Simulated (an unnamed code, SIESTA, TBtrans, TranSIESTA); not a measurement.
**Green-function transport: Rh(111) with the stacking steps - - -**

Which level of theory is enough for the transmission of Rh(111) with the stacking steps - - -? The current runs along the third cell vector; the first and last atoms are layers of the leads.

Calculated with SIESTA 5.4.2, TranSIESTA 5.4.2, TBtrans 5.4.2 and the unnamed code; PBE, numerical atomic orbitals (DZP), PseudoDojo norm-conserving files converted to PSML; other levels are named step by step, in the first sound run; inputs show where later runs differ.

Most raw output is cut from this account.

## (1) The structure

The cell holds 15 atoms: 15 Rh. Cell: a = 2.708 Å, b = 2.708 Å, c = 33.169 Å, α = 90.0°, β = 90.0°, γ = 60.0°. Regions: left electrode layer, 3 atoms (3 Rh); scattering region, 9 atoms (9 Rh); right electrode layer, 3 atoms (3 Rh). The structure's axis is c.

Structure file:

```xyz
15
Lattice="2.7082 0.0000 0.0000 1.3541 2.3454 0.0000 0.0000 0.0000 33.1688" Properties=species:S:1:pos:R:3 pbc="T T T"
Rh    0.0000    0.0000    1.1056
Rh    1.3541    0.7818    3.3169
Rh    2.7082    1.5636    5.5281
Rh    0.0000    0.0000    7.7394
Rh    1.3541    0.7818    9.9506
Rh    2.7082    1.5636   12.1619
Rh    1.3541    0.7818   14.3731
Rh    0.0000    0.0000   16.5844
Rh    2.7082    1.5636   18.7956
Rh    0.0000    0.0000   21.0069
Rh    1.3541    0.7818   23.2181
Rh    2.7082    1.5636   25.4294
Rh    0.0000    0.0000   27.6406
Rh    1.3541    0.7818   29.8519
Rh    2.7082    1.5636   32.0631
```

## (2) The electrode

First the electrode alone: a periodic run of one principal layer, saved for the self-energies. Its Fermi level is the reference for all that follows.

The input, ELEC.fdf:

```
SystemLabel ELEC
NumberOfAtoms 3
NumberOfSpecies 1
%block ChemicalSpeciesLabel
  1 45 Rh
%endblock ChemicalSpeciesLabel
LatticeConstant 1.0 Ang
%block LatticeVectors
  2.708219 0.000000 0.000000
  1.354109 2.345386 0.000000
  0.000000 0.000000 6.633755
%endblock LatticeVectors
AtomicCoordinatesFormat Ang
%block AtomicCoordinatesAndAtomicSpecies
  0.000000 0.000000 1.105626 1
  1.354109 0.781795 3.316877 1
  2.708219 1.563591 5.528129 1
%endblock AtomicCoordinatesAndAtomicSpecies
XC.Functional GGA
XC.Authors PBE
PAO.BasisSize DZP
PAO.EnergyShift 0.01 Ry
PAO.SplitNorm 0.15
Mesh.Cutoff 300 Ry
ElectronicTemperature 300 K
Spin non-polarized
MaxSCFIterations 200
SCF.MustConverge true
SCF.DM.Tolerance 0.0001
SCF.H.Tolerance 0.001 eV
SCF.Mixer.Method Pulay
SCF.Mixer.Weight 0.05
SCF.Mixer.History 10
WriteMullikenPop 1
%block kgrid.MonkhorstPack
  10 0 0 0.0
  0 10 0 0.0
  0 0 14 0.0
%endblock kgrid.MonkhorstPack
Diag.ParallelOverK true
TS.HS.Save true
TS.DE.Save true
```

Launch:

```bash
$ OMP_NUM_THREADS=1 mpirun -n 4 siesta ELEC.fdf > dzp.lead.out
```

This step gave:

```
free energy                                    : -9571.9974 eV
Fermi energy                                   : -3.225 eV
orbitals                                       : 57
largest coupling past the next principal layer : 0 eV
```

SIESTA lists orbital radii in bohr. The longest on the lead's atoms, 7.30 bohr, is 3.86 Å, so two such orbitals overlap up to 7.72 Å; the nearest atoms of layers two apart are 8.98 Å apart. The projectors of the pseudopotentials let the Hamiltonian reach a little farther than the overlap.

A principal layer may touch only the next one. The stored Hamiltonian has no element past the next layer.

## (3) Self-consistent junction, 0 V, case PBE, DZP

This step: PBE, numerical atomic orbitals (DZP), PseudoDojo norm-conserving files converted to PSML; open system by non-equilibrium Green functions (TranSIESTA 5.4.2).

The scattering region is made self-consistent with the leads attached; the density comes from a contour in the complex plane, and the charge is free to flow in or out.

The input, DEV.fdf:

```
SystemLabel DEV
NumberOfAtoms 15
NumberOfSpecies 1
%block ChemicalSpeciesLabel
  1 45 Rh
%endblock ChemicalSpeciesLabel
LatticeConstant 1.0 Ang
%block LatticeVectors
  2.708219 0.000000 0.000000
  1.354109 2.345386 0.000000
  0.000000 0.000000 33.168773
%endblock LatticeVectors
AtomicCoordinatesFormat Ang
%block AtomicCoordinatesAndAtomicSpecies
  0.000000 0.000000 1.105626 1
  1.354109 0.781795 3.316877 1
  2.708219 1.563591 5.528129 1
  0.000000 0.000000 7.739380 1
  1.354109 0.781795 9.950632 1
  2.708219 1.563591 12.161883 1
  1.354109 0.781795 14.373135 1
  0.000000 0.000000 16.584386 1
  2.708219 1.563591 18.795638 1
  0.000000 0.000000 21.006890 1
  1.354109 0.781795 23.218141 1
  2.708219 1.563591 25.429393 1
  0.000000 0.000000 27.640644 1
  1.354109 0.781795 29.851896 1
  2.708219 1.563591 32.063147 1
%endblock AtomicCoordinatesAndAtomicSpecies
XC.Functional GGA
XC.Authors PBE
PAO.BasisSize DZP
PAO.EnergyShift 0.01 Ry
PAO.SplitNorm 0.15
Mesh.Cutoff 300 Ry
ElectronicTemperature 300 K
Spin non-polarized
MaxSCFIterations 200
SCF.MustConverge true
SCF.DM.Tolerance 0.002
SCF.H.Tolerance 0.03 eV
TS.SCF.DM.Tolerance 0.0001
TS.SCF.H.Tolerance 2.205e-04 Ry
SCF.Mixer.Method Pulay
SCF.Mixer.Weight 0.05
SCF.Mixer.History 10
WriteMullikenPop 1
%block kgrid.MonkhorstPack
  10 0 0 0.0
  0 10 0 0.0
  0 0 2 0.0
%endblock kgrid.MonkhorstPack
%block TS.Elecs
  Left
  Right
%endblock TS.Elecs
%block TS.Elec.Left
  HS ELEC.TSHS
  DM-init bulk
  chemical-potential Left
  semi-inf-direction -A3
  electrode-position 1
  bulk true
  Eta 0.0001 eV
  Out-of-core true
  tbt.Out-of-core false
%endblock TS.Elec.Left
%block TS.Elec.Right
  HS ELEC.TSHS
  DM-init bulk
  chemical-potential Right
  semi-inf-direction +A3
  electrode-position end -1
  bulk true
  Eta 0.0001 eV
  Out-of-core true
  tbt.Out-of-core false
%endblock TS.Elec.Right
%block TS.ChemPots
  Left
  Right
%endblock TS.ChemPots
%block TS.ChemPot.Left
  mu V/2
  contour.eq
    begin
      C-Left
      T-Left
    end
%endblock TS.ChemPot.Left
%block TS.Contour.C-Left
  part circle
  from -100.0 eV + V/2 to -10 kT + V/2
  points 40
  method g-legendre
%endblock TS.Contour.C-Left
%block TS.Contour.T-Left
  part tail
  from prev to inf
  points 10
  method g-fermi
%endblock TS.Contour.T-Left
%block TS.ChemPot.Right
  mu -V/2
  contour.eq
    begin
      C-Right
      T-Right
    end
%endblock TS.ChemPot.Right
%block TS.Contour.C-Right
  part circle
  from -100.0 eV - V/2 to -10 kT - V/2
  points 40
  method g-legendre
%endblock TS.Contour.C-Right
%block TS.Contour.T-Right
  part tail
  from prev to inf
  points 10
  method g-fermi
%endblock TS.Contour.T-Right
TS.Elecs.Neglect.Principal true
TS.Contours.Eq.Pole 2.5 eV
%block TS.Contours.nEq
  neq
%endblock TS.Contours.nEq
%block TS.Contour.nEq.neq
  part line
  from -|V|/2 - 5 kT to |V|/2 + 5 kT
  delta 0.02 eV
  method mid-rule
%endblock TS.Contour.nEq.neq
Diag.ParallelOverK true
SaveElectrostaticPotential true
DM.UseSaveDM true
SolutionMethod transiesta
TS.Voltage 0 eV
TS.SCF.dQ.Converge false
TS.Contours.nEq.Eta 0.005 eV
```

Launch:

```bash
$ OMP_NUM_THREADS=1 mpirun -n 4 siesta DEV.fdf > dzp.scf0.out
```

This step gave:

* orbitals: 285
* excess charge of the open region: 6.89e-4 e

The open region is not held to a fixed charge; it ends 6.9e-4 electron over neutrality, which is small.

## (4) Transmission at zero bias, case PBE, DZP

This step: PBE, numerical atomic orbitals (DZP), PseudoDojo norm-conserving files converted to PSML; open system by non-equilibrium Green functions (TBtrans 5.4.2).

With the Hamiltonian fixed, the transmission follows on an energy grid along the real axis; no further self-consistency is needed.

The input, TBT.fdf:

```
TS.Voltage 0 eV
%block TBT.k
  18 0 0 0.0
  0 18 0 0.0
  0 0 1 0.0
%endblock TBT.k
%block TBT.Contour.line
  from -1.02 eV to 1.02 eV
  delta 0.04 eV
  method mid-rule
%endblock TBT.Contour.line
TBT.T.Bulk true
TBT.DOS.Gf true
TBT.T.Eig 0
TBT.Elecs.Eta 0.0001 eV
%include DEV.fdf
```

Launch:

```bash
$ OMP_NUM_THREADS=1 mpirun -n 4 tbtrans TBT.fdf > dzp.tbt0.out
```

This step gave:

```yaml
transmission_at_the_fermi_level: 1.441
open_channels_of_the_lead: 1.777
conductance: 1.438 G₀
conductance_per_area: 1.75e15 S/m²
thermopower: -3.494 μV/K
```

One spin. The transmission by energy, zero at the Fermi level:

| energy (eV) | transmission |
| --- | --- |
| -1.000 | 1.19 |
| -0.960 | 1.22 |
| -0.880 | 1.20 |
| -0.840 | 1.20 |
| -0.800 | 1.22 |
| -0.720 | 1.23 |
| -0.680 | 1.26 |
| -0.640 | 1.29 |
| -0.560 | 1.34 |
| -0.520 | 1.41 |
| -0.440 | 1.52 |
| -0.400 | 1.47 |
| -0.360 | 1.43 |
| -0.280 | 1.42 |
| -0.240 | 1.41 |
| -0.200 | 1.41 |
| -0.120 | 1.35 |
| -0.080 | 1.39 |
| -0.040 | 1.41 |
| 0.000 | 1.44 |
| 0.040 | 1.46 |
| 0.080 | 1.50 |
| 0.120 | 1.54 |
| 0.200 | 1.54 |
| 0.240 | 1.46 |
| 0.280 | 1.50 |
| 0.360 | 1.35 |
| 0.400 | 1.30 |
| 0.440 | 1.29 |
| 0.520 | 1.02 |
| 0.560 | 0.834 |
| 0.640 | 0.708 |
| 0.680 | 0.662 |
| 0.720 | 0.551 |
| 0.800 | 0.477 |
| 0.840 | 0.481 |
| 0.880 | 0.475 |
| 0.960 | 0.493 |
| 1.000 | 0.501 |

At the mean Fermi level; k in fractions of b1, b2. Transmission by k, the first 40 of 164 rows:

| k1 | k2 | weight | t |
| --- | --- | --- | --- |
| -0.4444 | 3.08e-17 | 0.006173 | 2.83 |
| -0.3889 | 2.11e-17 | 0.006173 | 1.878 |
| -0.3333 | 1.52e-17 | 0.006173 | 1.192 |
| -0.2778 | 5.52e-18 | 0.006173 | 1.789 |
| -0.2222 | 1.54e-17 | 0.006173 | 1.844 |
| -0.1667 | 7.61e-18 | 0.006173 | 1.812 |
| -0.1111 | 7.70e-18 | 0.006173 | 1.753 |
| -0.05556 | 3.85e-18 | 0.006173 | 1.616 |
| 0 | 0 | 0.003086 | 2.437 |
| 0.5 | -1.33e-18 | 0.003086 | 2.974 |
| -0.4444 | 0.05556 | 0.006173 | 1.071 |
| -0.3889 | 0.05556 | 0.006173 | 1.295 |
| -0.3333 | 0.05556 | 0.006173 | 2.769 |
| -0.2778 | 0.05556 | 0.006173 | 1.292 |
| -0.2222 | 0.05556 | 0.006173 | 1.843 |
| -0.1667 | 0.05556 | 0.006173 | 1.905 |
| -0.1111 | 0.05556 | 0.006173 | 1.901 |
| -0.05556 | 0.05556 | 0.006173 | 1.791 |
| 0 | 0.05556 | 0.006173 | 1.616 |
| 0.05556 | 0.05556 | 0.006173 | 1.616 |
| 0.1111 | 0.05556 | 0.006173 | 1.791 |
| 0.1667 | 0.05556 | 0.006173 | 1.901 |
| 0.2222 | 0.05556 | 0.006173 | 1.905 |
| 0.2778 | 0.05556 | 0.006173 | 1.843 |
| 0.3333 | 0.05556 | 0.006173 | 1.293 |
| 0.3889 | 0.05556 | 0.006173 | 2.769 |
| 0.4444 | 0.05556 | 0.006173 | 1.295 |
| 0.5 | 0.05556 | 0.006173 | 1.071 |
| -0.4444 | 0.1111 | 0.006173 | 0.9771 |
| -0.3889 | 0.1111 | 0.006173 | 1.042 |
| -0.3333 | 0.1111 | 0.006173 | 1.29 |
| -0.2778 | 0.1111 | 0.006173 | 1.688 |
| -0.2222 | 0.1111 | 0.006173 | 1.772 |
| -0.1667 | 0.1111 | 0.006173 | 1.971 |
| -0.1111 | 0.1111 | 0.006173 | 1.986 |
| -0.05556 | 0.1111 | 0.006173 | 1.901 |
| 0 | 0.1111 | 0.006173 | 1.753 |
| 0.05556 | 0.1111 | 0.006173 | 1.791 |
| 0.1111 | 0.1111 | 0.006173 | 1.753 |
| 0.1667 | 0.1111 | 0.006173 | 1.901 |

Mulliken DOS an atom, one spin over height of the atomic layer and energy from the Fermi level.

Ten even steps from '_' (0.20 states/eV) to '@' (1.32 states/eV), each cell a mean:
```
__________________
________________..
--....____....::--
==--==----==------
++++********++==++
##**************%%
@@%%%%%%%%%%%%@@@@
%%##**####**####%%
##****####******##
++++++++++++++++++
++++++++++++++++++
==================
----==----==--::--
::----::::----::--
======----====--==
++++========++==++
==============--==
------------------
------------------
----::----::------
++========++======
**====++++++==++++
```
Columns: height of the atomic layer (Å) from 7.74 to 25.4; rows upwards: energy from the Fermi level (eV) from -1 to 1.

One spin. The open channels of the lead by energy, zero at the Fermi level:

energy (eV), open channels of the lead and a bar from the least value:
```
   -1.000       1.88 ##########################
   -0.960       1.85 #########################
   -0.880       1.83 #########################
   -0.840       1.76 ########################
   -0.800       1.72 #######################
   -0.720       1.68 ######################
   -0.680       1.68 ######################
   -0.640       1.67 ######################
   -0.560       1.73 #######################
   -0.520       1.78 ########################
   -0.440       1.85 #########################
   -0.400       1.85 #########################
   -0.360       1.81 #########################
   -0.280       1.70 ######################
   -0.240       1.68 ######################
   -0.200       1.68 ######################
   -0.120       1.74 #######################
   -0.080       1.76 ########################
   -0.040       1.78 ########################
    0.000       1.78 ########################
    0.040       1.91 ###########################
    0.080       1.98 ############################
    0.120       1.96 ############################
    0.200       2.02 #############################
    0.240       1.91 ###########################
    0.280       2.07 ##############################
    0.360       2.02 #############################
    0.400       1.85 #########################
    0.440       1.96 ############################
    0.520       1.54 ###################
    0.560       1.43 #################
    0.640       1.08 #########
    0.680       1.09 ##########
    0.720       0.97 #######
    0.800       0.95 #######
    0.840       0.72 ##
    0.880       0.71 ##
    0.960       0.62 
    1.000       0.62
```

One spin; device region. Density of states, device against energy, zero at the Fermi level; read off at these points:

| energy (eV) | density of states, device (states/eV) |
| --- | --- |
| -1.000 | 6.70 |
| -0.920 | 9.39 |
| -0.880 | 5.60 |
| -0.800 | 5.25 |
| -0.720 | 5.15 |
| -0.640 | 5.40 |
| -0.600 | 5.61 |
| -0.520 | 6.17 |
| -0.440 | 6.87 |
| -0.360 | 7.21 |
| -0.320 | 5.67 |
| -0.240 | 4.70 |
| -0.160 | 5.41 |
| -0.120 | 5.49 |
| -0.040 | 6.16 |
| 0.000 | 6.36 |
| 0.040 | 7.91 |
| 0.120 | 7.15 |
| 0.160 | 7.56 |
| 0.240 | 8.45 |
| 0.320 | 9.07 |
| 0.360 | 9.48 |
| 0.440 | 11.5 |
| 0.520 | 8.55 |
| 0.600 | 6.57 |
| 0.640 | 9.40 |
| 0.720 | 4.92 |
| 0.800 | 3.18 |
| 0.880 | 2.09 |
| 0.920 | 1.88 |
| 1.000 | 1.75 |

The conductance is 1.44 G0. By hand: With G0 = 2e²/h = 77.48 µS, G = 1.44 × 77.48 µS = 111 µS, a resistance of 8.98 kΩ a cell. Mott's formula S = −(π²k²T/3e) d ln T/dE has the factor 7.33 µV/K × eV at 300 K; T(−0.05 eV) = 1.401 and T(+0.05 eV) = 1.470 give a slope of 0.480 per eV and S ≈ -3.52 µV/K, against -3.49 from the full integral. Per area that is a resistance of 5.7e-4 Ω µm², or 0.120 fΩ m² once the contact resistance of the lead's 1.822 channels (thermal mean) is taken off.

## (5) The same cell by plane waves

This step: PBE, plane waves with PAW; transmission by layers (unnamed code).

Plane waves have no basis tied to the atoms, so this run checks the orbital bases from outside. It uses PAW potentials and a periodic cell whose end atoms stand for the leads. Level: PBE, plane waves with PAW; transmission by layers.

The input, input.yaml:

```yaml
crystal:
  lattice:
    - [2.7082189719, 0.0, 0.0]
    - [1.354109486, 2.3453864287, 0.0]
    - [0.0, 0.0, 33.1687729649]
  atoms:
    - { symbol: Rh, position: [0.0, 0.0, 0.0333333333] }
    - { symbol: Rh, position: [0.333333333, 0.333333333, 0.1] }
    - { symbol: Rh, position: [0.666666667, 0.666666667, 0.1666666667] }
    - { symbol: Rh, position: [0.0, 0.0, 0.2333333333] }
    - { symbol: Rh, position: [0.333333333, 0.333333333, 0.3] }
    - { symbol: Rh, position: [0.666666667, 0.666666667, 0.3666666667] }
    - { symbol: Rh, position: [0.333333333, 0.333333333, 0.4333333333] }
    - { symbol: Rh, position: [0.0, 0.0, 0.5] }
    - { symbol: Rh, position: [0.666666667, 0.666666667, 0.5666666667] }
    - { symbol: Rh, position: [0.0, 0.0, 0.6333333333] }
    - { symbol: Rh, position: [0.333333333, 0.333333333, 0.7] }
    - { symbol: Rh, position: [0.666666667, 0.666666667, 0.7666666667] }
    - { symbol: Rh, position: [0.0, 0.0, 0.8333333333] }
    - { symbol: Rh, position: [0.333333333, 0.333333333, 0.9] }
    - { symbol: Rh, position: [0.666666667, 0.666666667, 0.9666666667] }
kpoints:
  mp_grid: { grid: [10, 10, 1] }
hamiltonian:
  xc: pbe
scf:
  occupations: { method: fermi_dirac, width: 0.05 }
output:
  transmission: { leads: [[0, 3]], e_range: [-1.0, 1.0], de: 0.04, kmesh: [18, 18] }
  write_potential: true
  write_density: true
  volumetric_format: npy
```

Launch:

```bash
$ dft run input.yaml --threads 4 --pin off --max-ram 14336MiB --backend cpu --events-out ev --progress --plain --runs-dir out
```

Run time: 61 s. Hardware: 4 threads; peak memory 0.98 GiB.

This step gave:

* free energy: -96043.4422 eV
* transmission at the Fermi level: 1.426

One spin. The transmission by energy, zero at the Fermi level:

energy (eV), transmission and a bar from the least value:
```
   -1.000       1.16 ###################
   -0.920       1.20 #####################
   -0.800       1.18 ####################
   -0.720       1.20 ####################
   -0.600       1.27 #######################
   -0.520       1.36 #########################
   -0.440       1.49 #############################
   -0.320       1.44 ############################
   -0.240       1.40 ###########################
   -0.160       1.32 ########################
   -0.040       1.38 ##########################
    0.000       1.43 ###########################
    0.040       1.44 ############################
    0.120       1.52 ##############################
    0.160       1.51 ##############################
    0.240       1.51 ##############################
    0.320       1.48 #############################
    0.440       1.33 #########################
    0.520       1.09 #################
    0.600       0.82 #########
    0.720       0.62 ###
    0.800       0.53 #
    0.920       0.52 
    1.000       0.51
```

One spin. The open channels of the lead by energy, zero at the Fermi level:

| energy (eV) | open channels of the lead |
| --- | --- |
| -1.000 | 1.84 |
| -0.920 | 1.89 |
| -0.800 | 1.72 |
| -0.720 | 1.65 |
| -0.600 | 1.70 |
| -0.520 | 1.76 |
| -0.440 | 1.85 |
| -0.320 | 1.78 |
| -0.240 | 1.68 |
| -0.160 | 1.61 |
| -0.040 | 1.74 |
| 0.000 | 1.78 |
| 0.040 | 1.83 |
| 0.160 | 1.89 |
| 0.240 | 1.94 |
| 0.320 | 2.04 |
| 0.440 | 1.87 |
| 0.520 | 1.60 |
| 0.600 | 1.45 |
| 0.720 | 1.02 |
| 0.800 | 0.972 |
| 0.920 | 0.787 |
| 1.000 | 0.639 |

The transmission at the Fermi level is 1.43.

The transmission at the Fermi level comes to 1.43.

## (6) The junction at zero bias, case two zetas on s and p semicore shells

This step: PBE, numerical atomic orbitals (DZP), PseudoDojo norm-conserving files converted to PSML; open system by non-equilibrium Green functions (TranSIESTA 5.4.2).

Changed here: two zetas on s and p semicore shells. A second zeta on the semicore shells lowers the energy and can shift d bands. The electrode was run again at this level first.

DEV.fdf, as its differences from that of step 3:

```diff
@@ -48,2 +48,13 @@
 WriteMullikenPop 1
+%block PAO.Basis
+Rh 4
+  n=4 0 2
+    0.0 0.0
+  n=5 0 2 P 1
+    0.0 0.0
+  n=4 1 2
+    0.0 0.0
+  n=4 2 2
+    0.0 0.0
+%endblock PAO.Basis
 %block kgrid.MonkhorstPack
```

Launch:

```bash
$ OMP_NUM_THREADS=1 mpirun -n 4 siesta DEV.fdf > semicore.scf0.out
```

The open region is not held to a fixed charge; it ends 7.9e-4 electron over neutrality, which is small.

## (7) Transmission at zero bias, case two zetas on s and p semicore shells

This step: PBE, numerical atomic orbitals (DZP), PseudoDojo norm-conserving files converted to PSML; open system by non-equilibrium Green functions (TBtrans 5.4.2).

TBT.fdf is that of step 4.

Launch:

```bash
$ OMP_NUM_THREADS=1 mpirun -n 4 tbtrans TBT.fdf > semicore.tbt0.out
```

One spin. Table of transmission by energy, zero at the Fermi level:

| energy (eV) | transmission |
| --- | --- |
| -1.000 | 1.18 |
| -0.960 | 1.22 |
| -0.880 | 1.19 |
| -0.840 | 1.17 |
| -0.800 | 1.19 |
| -0.720 | 1.21 |
| -0.680 | 1.25 |
| -0.640 | 1.28 |
| -0.560 | 1.33 |
| -0.520 | 1.40 |
| -0.440 | 1.51 |
| -0.400 | 1.43 |
| -0.360 | 1.43 |
| -0.280 | 1.41 |
| -0.240 | 1.41 |
| -0.200 | 1.37 |
| -0.120 | 1.32 |
| -0.080 | 1.35 |
| -0.040 | 1.39 |
| 0.000 | 1.44 |
| 0.040 | 1.44 |
| 0.080 | 1.48 |
| 0.120 | 1.54 |
| 0.200 | 1.51 |
| 0.240 | 1.51 |
| 0.280 | 1.51 |
| 0.360 | 1.34 |
| 0.400 | 1.30 |
| 0.440 | 1.28 |
| 0.520 | 1.03 |
| 0.560 | 0.878 |
| 0.640 | 0.724 |
| 0.680 | 0.679 |
| 0.720 | 0.577 |
| 0.800 | 0.508 |
| 0.840 | 0.494 |
| 0.880 | 0.487 |
| 0.960 | 0.507 |
| 1.000 | 0.502 |

The conductance is 1.42 G0, 1.0 % under that of the case PBE, DZP. Per area that is a resistance of 5.8e-4 Ω µm², or 0.120 fΩ m² once the contact resistance of the lead's 1.799 channels (thermal mean) is taken off.

## (8) The junction at zero bias, case basis TZP

This step: PBE, numerical atomic orbitals (TZP), PseudoDojo norm-conserving files converted to PSML; open system by non-equilibrium Green functions (TranSIESTA 5.4.2).

Changed here: basis TZP. A smaller basis is cheaper as a rule and a larger one more complete; the conductance shows what that is worth. The electrode was run again at this level first.

DEV.fdf, as its differences from that of step 6:

```diff
@@ -32,3 +32,3 @@
 XC.Authors PBE
-PAO.BasisSize DZP
+PAO.BasisSize TZP
 PAO.EnergyShift 0.01 Ry
@@ -48,13 +48,2 @@
 WriteMullikenPop 1
-%block PAO.Basis
-Rh 4
-  n=4 0 2
-    0.0 0.0
-  n=5 0 2 P 1
-    0.0 0.0
-  n=4 1 2
-    0.0 0.0
-  n=4 2 2
-    0.0 0.0
-%endblock PAO.Basis
 %block kgrid.MonkhorstPack
```

Launch:

```bash
$ OMP_NUM_THREADS=1 mpirun -n 4 siesta DEV.fdf > tzp.scf0.out
```

The open region is not held to a fixed charge; it ends 8.5e-4 electron over neutrality, which is small.

(Part 1 of 2 ends here.)

[Logs are printed without paths, hosts, clocks, repeated set-up lines and the standing remarks that a program may print on its own settings, such as how far it seeks lower states.]

[Hosts, paths, dates, database ids (printed as entryN), source tags and the programs' standing remarks are cut or masked in the printed files.]
